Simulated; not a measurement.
# Calculated records

```json
{"subject": "SnSe (model cell, started as wurtzite): from the cell to its phonons", "lattice_ang": [[5.0227, 0.0, 0.0], [-2.5114, 4.3498, 0.0], [0.0, 0.0, 5.9931]], "atoms": [["Sn", 0.3333, 0.6667, 0.9433], ["Sn", 0.6667, 0.3333, 0.4433], ["Se", 0.3333, 0.6667, 0.4317], ["Se", 0.6667, 0.3333, 0.9317]], "method": "DFT PBEsol, scalar-relativistic, plane waves, PAW", "program": "unnamed code", "settings_of_one_run": "cutoff 420 eV, 10×10×6 k-mesh, 2×2×1 q-mesh, fixed occupations", "cost": "5 runs, 48 min in all on 4 threads of Arm Neoverse N1, shared host (the runs of this entry)", "notes": "The structure was built from a prototype and need not be the compound’s stable phase. The program’s warnings: phonon interpolation lacks dipole term and vibrations at or below zero. The q mesh is too sparse to interpolate, so only the solved wavevectors are given. Where the field response was not run the interpolation lacks the dipole term, so the LO-TO splitting is missing from branches, density of states and sums. Spin-orbit coupling is left out, which can matter for the heavy elements here. The starting cell was built on a prototype and not taken from a measurement, so the phase need not exist. These are harmonic frequencies at zero temperature: anharmonic shifts, linewidths and thermal expansion are left out.", "results": {"space_group_after_relaxation_within_0p01_a": "P6_3mc", "volume_per_atom": "32.7 Å³", "gap_on_the_k_mesh": "0.461 eV", "highest_optical_mode_at_the_zone_centre_no_lo_to_term": "122 cm⁻¹", "lowest_optical_zone_centre_mode": "30.1 cm⁻¹", "lowest_mode_on_the_q_mesh_acoustic_modes_at_gamma_apart": "-22.0 cm⁻¹", "imaginary_modes_on_the_2x2x1_q_mesh": "yes"}}
```

[Logs are printed without paths, hosts, clocks, repeated set-up lines and the standing remarks that a program may print on its own settings, such as how far it seeks lower states.]

[Hosts, paths, dates, database ids (printed as entryN), source tags and the programs' standing remarks are cut or masked in the printed files.]
